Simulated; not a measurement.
## Al(100) / 6.0 Å vacuum / Al(100): current against voltage: current against voltage

unnamed code; plane-wave DFT, PBE, PAW files; density and current solved under bias between two reservoirs (Landauer), atoms on ideal sites.

The density is solved on a 7×7 mesh with one point along the slab's normal, since vacuum closes the cell; the transmission takes a finer 14×14 mesh, because tunnelling weighs small parts of the zone. The current is taken at 300 K, and the energy step of 0.036 eV resolves that Fermi function; the density is filled with the wider smearing of 0.1 eV, which the coarser mesh needs. The outer part of each lead acts as a reservoir.

File input.yaml:

```yaml
crystal:
  lattice:
    - [2.862347037, 0.0, 0.0]
    - [0.0, 2.862347037, 0.0]
    - [0.0, 0.0, 64.52767]
  atoms:
    - { symbol: Al, position: [0.0, 0.0, 0.1084805944] }
    - { symbol: Al, position: [0.5, 0.5, 0.139846751] }
    - { symbol: Al, position: [0.0, 0.0, 0.1712129076] }
    - { symbol: Al, position: [0.5, 0.5, 0.2025790641] }
    - { symbol: Al, position: [0.0, 0.0, 0.2339452207] }
    - { symbol: Al, position: [0.5, 0.5, 0.2653113773] }
    - { symbol: Al, position: [0.0, 0.0, 0.2966775338] }
    - { symbol: Al, position: [0.5, 0.5, 0.3280436904] }
    - { symbol: Al, position: [0.0, 0.0, 0.359409847] }
    - { symbol: Al, position: [0.5, 0.5, 0.3907760035] }
    - { symbol: Al, position: [0.0, 0.0, 0.4221421601] }
    - { symbol: Al, position: [0.5, 0.5, 0.4535083167] }
    - { symbol: Al, position: [0.5, 0.5, 0.5464916833] }
    - { symbol: Al, position: [0.0, 0.0, 0.5778578399] }
    - { symbol: Al, position: [0.5, 0.5, 0.6092239965] }
    - { symbol: Al, position: [0.0, 0.0, 0.640590153] }
    - { symbol: Al, position: [0.5, 0.5, 0.6719563096] }
    - { symbol: Al, position: [0.0, 0.0, 0.7033224662] }
    - { symbol: Al, position: [0.5, 0.5, 0.7346886227] }
    - { symbol: Al, position: [0.0, 0.0, 0.7660547793] }
    - { symbol: Al, position: [0.5, 0.5, 0.7974209359] }
    - { symbol: Al, position: [0.0, 0.0, 0.8287870924] }
    - { symbol: Al, position: [0.5, 0.5, 0.860153249] }
    - { symbol: Al, position: [0.0, 0.0, 0.8915194056] }
kpoints:
  mp_grid: { grid: [7, 7, 1] }
hamiltonian:
  xc: pbe
scf:
  occupations: { method: fermi_dirac, width: 0.1 }
  max_iter: 80
output:
  current_voltage:
    leads: [[5, 7], [17, 19]]
    bias: [0.3, 0.6, 1.0, 1.5, 2.0, 2.5, 3.0]
    kmesh: [14, 14]
    de: 0.036
    electrode_ends: [11, 12]
  write_potential: true
  write_density: true
  volumetric_format: npy
  elf: true
```

On the command line:

```sh
$ dft run input.yaml --threads 8 --pin off --max-ram 14336MiB --backend cpu --events-out ev --progress --plain --runs-dir out
```

Q: Predict the current through one cell against bias; and transmission per spin, zone mean against energy.

Where no state propagates through the middle region, electrons only tunnel, and the transmission drops by orders of magnitude.

ELF in the ca plane at fractional y = 0.000, with atoms of Al within 0.2 Å of it. It is the smooth field of the valence electrons, not physical close to the nuclei.

By hand: at 3 V the transmission averages 0.00698 per spin between −V/2 and V/2, so I ≈ G0 T V = 7.748×10⁻⁵ S × 0.00698 × 3 V = 1.6e-6 A, against 1.6e-6 A from the program's sum.

This step gave:

| Quantity | Value |
| --- | --- |
| conductance at 0 V | 4.98e12 S/m² |
| conductance at 0 V per cell | 0.005267 G₀ |
| current at 0.3 V | 1.42e-7 A |
| voltage drop at 0.3 V | 0.2937 V |
| current at 0.6 V | 3.02e-7 A |
| voltage drop at 0.6 V | 0.5912 V |
| current at 1 V | 4.57e-7 A |
| voltage drop at 1 V | 0.9893 V |
| current at 1.5 V | 7.19e-7 A |
| voltage drop at 1.5 V | 1.485 V |
| current at 2 V | 9.50e-7 A |
| voltage drop at 2 V | 1.981 V |
| current at 2.5 V | 1.22e-6 A |

Cell area 8.193 Å². Table of current through one cell, I by bias:

```csv
bias (V),"current through one cell, I (μA)"
0.00,0
0.30,0.142
0.60,0.302
1.00,0.457
1.50,0.719
2.00,0.950
2.50,1.22
3.00,1.59
```

Curves for up to five of the biases; the window between the two Fermi levels is ±V/2. Transmission per spin, zone mean against energy, zero at the mean Fermi level; read off at these points:

```
energy (eV)      0 V    0.6 V    1.5 V      2 V      3 V
      -1.60        -        -        -        -  0.00153
      -1.40        -        -        -        -  0.00193
      -1.20        -        -        -  0.00146  0.00203
      -1.00        -        -   7.2e-4   6.2e-4  0.00250
      -0.80        -        -   6.7e-4  0.00174  0.00209
      -0.60        -        -  0.00163  0.00149  0.00146
      -0.50        -  0.00726   0.0315  0.00248  0.00170
      -0.40        -  0.00282  0.00176  0.00152  0.00204
      -0.20   0.0361  0.00392  0.00388  0.00347  0.00200
      -0.07  0.00456   0.0139  0.00313  0.00291  0.00172
       0.00  0.00488  0.00498  0.00555  0.00688  0.00164
       0.20   0.0484  0.00929  0.00893  0.00568  0.00887
       0.40        -  0.00867  0.00773  0.00958  0.00432
       0.47        -   0.0118  0.00900  0.00997   0.0344
       0.60        -        -  0.00792  0.00926  0.00569
       0.76        -        -  0.00956   0.0203  0.00749
       0.80        -        -   0.0105   0.0128  0.00829
       0.94        -        -   0.0236   0.0111   0.0160
       1.00        -        -   0.0152   0.0122   0.0188
       1.20        -        -        -   0.0200   0.0206
       1.40        -        -        -        -   0.0186
       1.60        -        -        -        -   0.0278
```

The open channels of the leads at 0 V, zone mean by energy, zero at the Fermi level:

```
energy (eV)  channels left  channels right
     -0.288           1.62            1.62
     -0.252           1.54            1.54
     -0.216           1.54            1.54
     -0.180           1.60            1.60
     -0.144           1.60            1.60
     -0.108           1.62            1.62
     -0.072           1.66            1.66
     -0.036           1.66            1.66
      0.000           1.62            1.62
      0.036           1.62            1.62
      0.072           1.62            1.62
      0.108           1.70            1.70
      0.144           1.68            1.68
      0.180           1.67            1.67
      0.216           1.63            1.63
      0.252           1.63            1.63
      0.288           1.63            1.63
```

Table of Hartree potential energy less that at 0 V, planar mean by z:

```
z (Å)  0.3 V (eV)  0.6 V (eV)  1 V (eV)  1.5 V (eV)  2 V (eV)  2.5 V (eV)  3 V (eV)
  0.0    -0.00604     -0.0117   -0.0242     -0.0345   -0.0373     -0.0315   -0.0263
  2.5      0.0678       0.137     0.224       0.334     0.449       0.571     0.692
  5.0       0.136       0.274     0.455       0.681     0.907        1.14      1.36
  7.5       0.150       0.301     0.502       0.753      1.00        1.25      1.50
 10.0       0.150       0.301     0.502       0.753      1.00        1.25      1.50
 12.5       0.150       0.301     0.502       0.753      1.00        1.25      1.50
 15.0       0.150       0.301     0.502       0.753      1.00        1.25      1.50
 17.5       0.150       0.300     0.502       0.752      1.00        1.25      1.49
 20.0       0.149       0.299     0.500       0.750     0.997        1.24      1.49
 22.5       0.149       0.300     0.501       0.751     0.999        1.24      1.49
 25.0       0.149       0.299     0.501       0.750     0.998        1.24      1.49
 27.5       0.149       0.299     0.499       0.748     0.994        1.24      1.48
 30.0       0.150       0.302     0.506       0.758      1.01        1.25      1.50
 32.5     -0.0218     -0.0437   -0.0670     -0.0896    -0.107      -0.122    -0.136
 35.0      -0.147      -0.296    -0.495      -0.744    -0.995       -1.25     -1.50
 37.5      -0.146      -0.294    -0.492      -0.740    -0.988       -1.24     -1.49
 40.0      -0.147      -0.296    -0.495      -0.744    -0.993       -1.24     -1.50
 42.5      -0.145      -0.292    -0.490      -0.737    -0.985       -1.24     -1.49
 45.0      -0.143      -0.288    -0.482      -0.725    -0.970       -1.22     -1.46
 47.5      -0.148      -0.297    -0.494      -0.740    -0.988       -1.24     -1.49
 50.0      -0.152      -0.303    -0.503      -0.754     -1.01       -1.26     -1.51
 52.5      -0.150      -0.300    -0.499      -0.749    -0.999       -1.25     -1.50
 55.0      -0.145      -0.292    -0.487      -0.733    -0.982       -1.23     -1.48
 57.5      -0.146      -0.293    -0.488      -0.735    -0.984       -1.24     -1.49
 60.0      -0.135      -0.271    -0.454      -0.675    -0.889       -1.10     -1.30
 62.5     -0.0661      -0.132    -0.225      -0.333    -0.431      -0.520    -0.609
```

Valence density in the ca plane at fractional y = 0.000, with atoms of Al within 0.2 Å of it.

Ten even steps from '0' (0.00 e/Å³) to '9' (0.22 e/Å³), each cell a mean:
```
86556885347875567853368765678633564200000000
87667898679976678987799776779877763100000000
88888899999888888999998888888999853100000000
88998889998889988899998889988999742100000000
88888889999888888899998888888999752100000000
87777899889987778998899877789998863100000000
87666896458976667974579766678755664100000000
86556884336875557853358755578533564200000000
```
Columns run along c (16.0 Å, from fractional 0.72 to 0.97 of the cell), rows up along a (2.9 Å). Atoms in or near the plane, at fractional coordinates: Al at (0.77, 0.00), Al at (0.83, 0.00), Al at (0.89, 0.00).

Electrostatic potential energy in the ca plane at fractional y = 0.000, with atoms of Al within 0.2 Å of it. With pseudopotentials it is smooth inside the atoms' cores, unlike the true potential.

Ten even steps from '0' (-13 eV) to '9' (9 eV), each cell a mean:
```
58898610420478987203304789873033027999999999
78888740002688887510016888885100158999999999
88878875446788788754467888887644578999999999
88778887778887778877778877788877789999999999
88778886667887788876678887888766789999999999
78888762114788888631137888886311368999999999
68888730110588887301104788874011047999999999
58998611540478987115403789872045027899999999
```
Columns run along c (16.0 Å, from fractional 0.72 to 0.97 of the cell; values clipped at the 3rd and 97th percentile), rows up along a (2.9 Å). Atoms in or near the plane, at fractional coordinates: Al at (0.77, 0.00), Al at (0.83, 0.00), Al at (0.89, 0.00).

Values, 5 rows by 16 columns, each cell a mean:
```
0.43 0.34 0.36 0.19 0.44 0.33 0.38 0.17 0.45 0.33 0.37 0.27 0.76 0.29 0.02 0.00
0.55 0.52 0.61 0.59 0.56 0.52 0.61 0.59 0.56 0.53 0.60 0.73 0.64 0.17 0.01 0.00
0.59 0.59 0.60 0.62 0.59 0.60 0.60 0.62 0.58 0.61 0.61 0.75 0.55 0.12 0.01 0.00
0.52 0.46 0.56 0.47 0.53 0.45 0.56 0.46 0.53 0.46 0.56 0.60 0.70 0.21 0.01 0.00
0.39 0.30 0.29 0.17 0.41 0.29 0.30 0.15 0.41 0.29 0.29 0.28 0.76 0.31 0.02 0.00
```
Columns run along c (16.0 Å, from fractional 0.72 to 0.97 of the cell), rows up along a (2.9 Å). Atoms in or near the plane, at fractional coordinates: Al at (0.77, 0.00), Al at (0.83, 0.00), Al at (0.89, 0.00).

Measured cost of a run of the study that this comes from (SCF and current under bias, PBE, Al, 24 atoms, k-mesh 7×7×1, cutoff 420 eV): 7 min on 8 threads of Arm Neoverse V1, shared host.

[Logs are printed without paths, hosts, clocks, repeated set-up lines and the standing remarks that a program may print on its own settings, such as how far it seeks lower states.]

[Hosts, paths, dates, database ids (printed as entryN), source tags and the programs' standing remarks are cut or masked in the printed files.]
